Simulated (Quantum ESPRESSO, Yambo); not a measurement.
Sb (buckled honeycomb monolayer), treated twice.

The cell holds 2 atoms: 2 Sb. Cell: a = 4.127 Å, b = 4.127 Å, c = 14.000 Å, α = 90.0°, β = 90.0°, γ = 120.0°. Vacuum lies along c.

```xyz
2
Lattice="4.1272 0.0000 0.0000 -2.0636 3.5742 0.0000 0.0000 0.0000 14.0000" Properties=species:S:1:pos:R:3
Sb    0.0000    2.3828    6.1822
Sb    2.0636    1.1914    7.8178
```

The structure was relaxed with PBE. The runs that relaxed it are not among those shown. Spin-orbit coupling is left out unless a run names it.

The first (Yambo, G0W0 on PBE, norm-conserving files, 6×6×1 mesh, 142 bands, screening to 129.3 eV, Godby-Needs plasmon pole) moved the gap on the mesh from 1.31 eV to 2.33 eV.

Question: What gap does the second give (Yambo, one-shot Hartree-Fock on PBE, norm-conserving files, 6×6×1 mesh, 142 bands, static)?

5.74 eV, that is +3.42 eV from the first. Without screening, exchange opens the gap far too much.

The norm-conserving file of at least one element keeps a d shell over frozen s and p shells of the same row. Exchange with those shells is missing from the self-energy, an error of 0.3 to 0.9 eV in cases checked, whose sign depends on which edge lies on those atoms.

The many-body steps are scalar-relativistic: spin-orbit coupling is not in them.

Measured cost of this study's runs, whether or not they are used above (Sb, 2 atoms, cutoff 72 Ry), all on 4 MPI ranks of Arm Neoverse V2, shared host:

| program | run | level | k-mesh | bands | screening cutoff | frequencies | wall time |
| --- | --- | --- | --- | --- | --- | --- | --- |
| Quantum ESPRESSO's pw.x | SCF | PBE | 9×9×1 | – | – | – | 13 s |
| Quantum ESPRESSO's pw.x | states at fixed density | PBE | 6×6×1 | 289 | – | – | 91 s |

Each time is that of one step. Some steps read the files of earlier runs, which need not all be listed here.

[Paths, hosts, dates, memory and timing lines, banners, echoed tables and standing remarks are left out of the program output.]

[Logs are printed without paths, hosts, clocks, repeated set-up lines and the standing remarks that a program may print on its own settings, such as how far it seeks lower states.]

[Runs of the session that timed out or met a known fault of the program may be left out.]

[Hosts, paths, dates, database ids (printed as entryN), source tags and the programs' standing remarks are cut or masked in the printed files.]

[This study's Quantum ESPRESSO runs used version 7.5.]
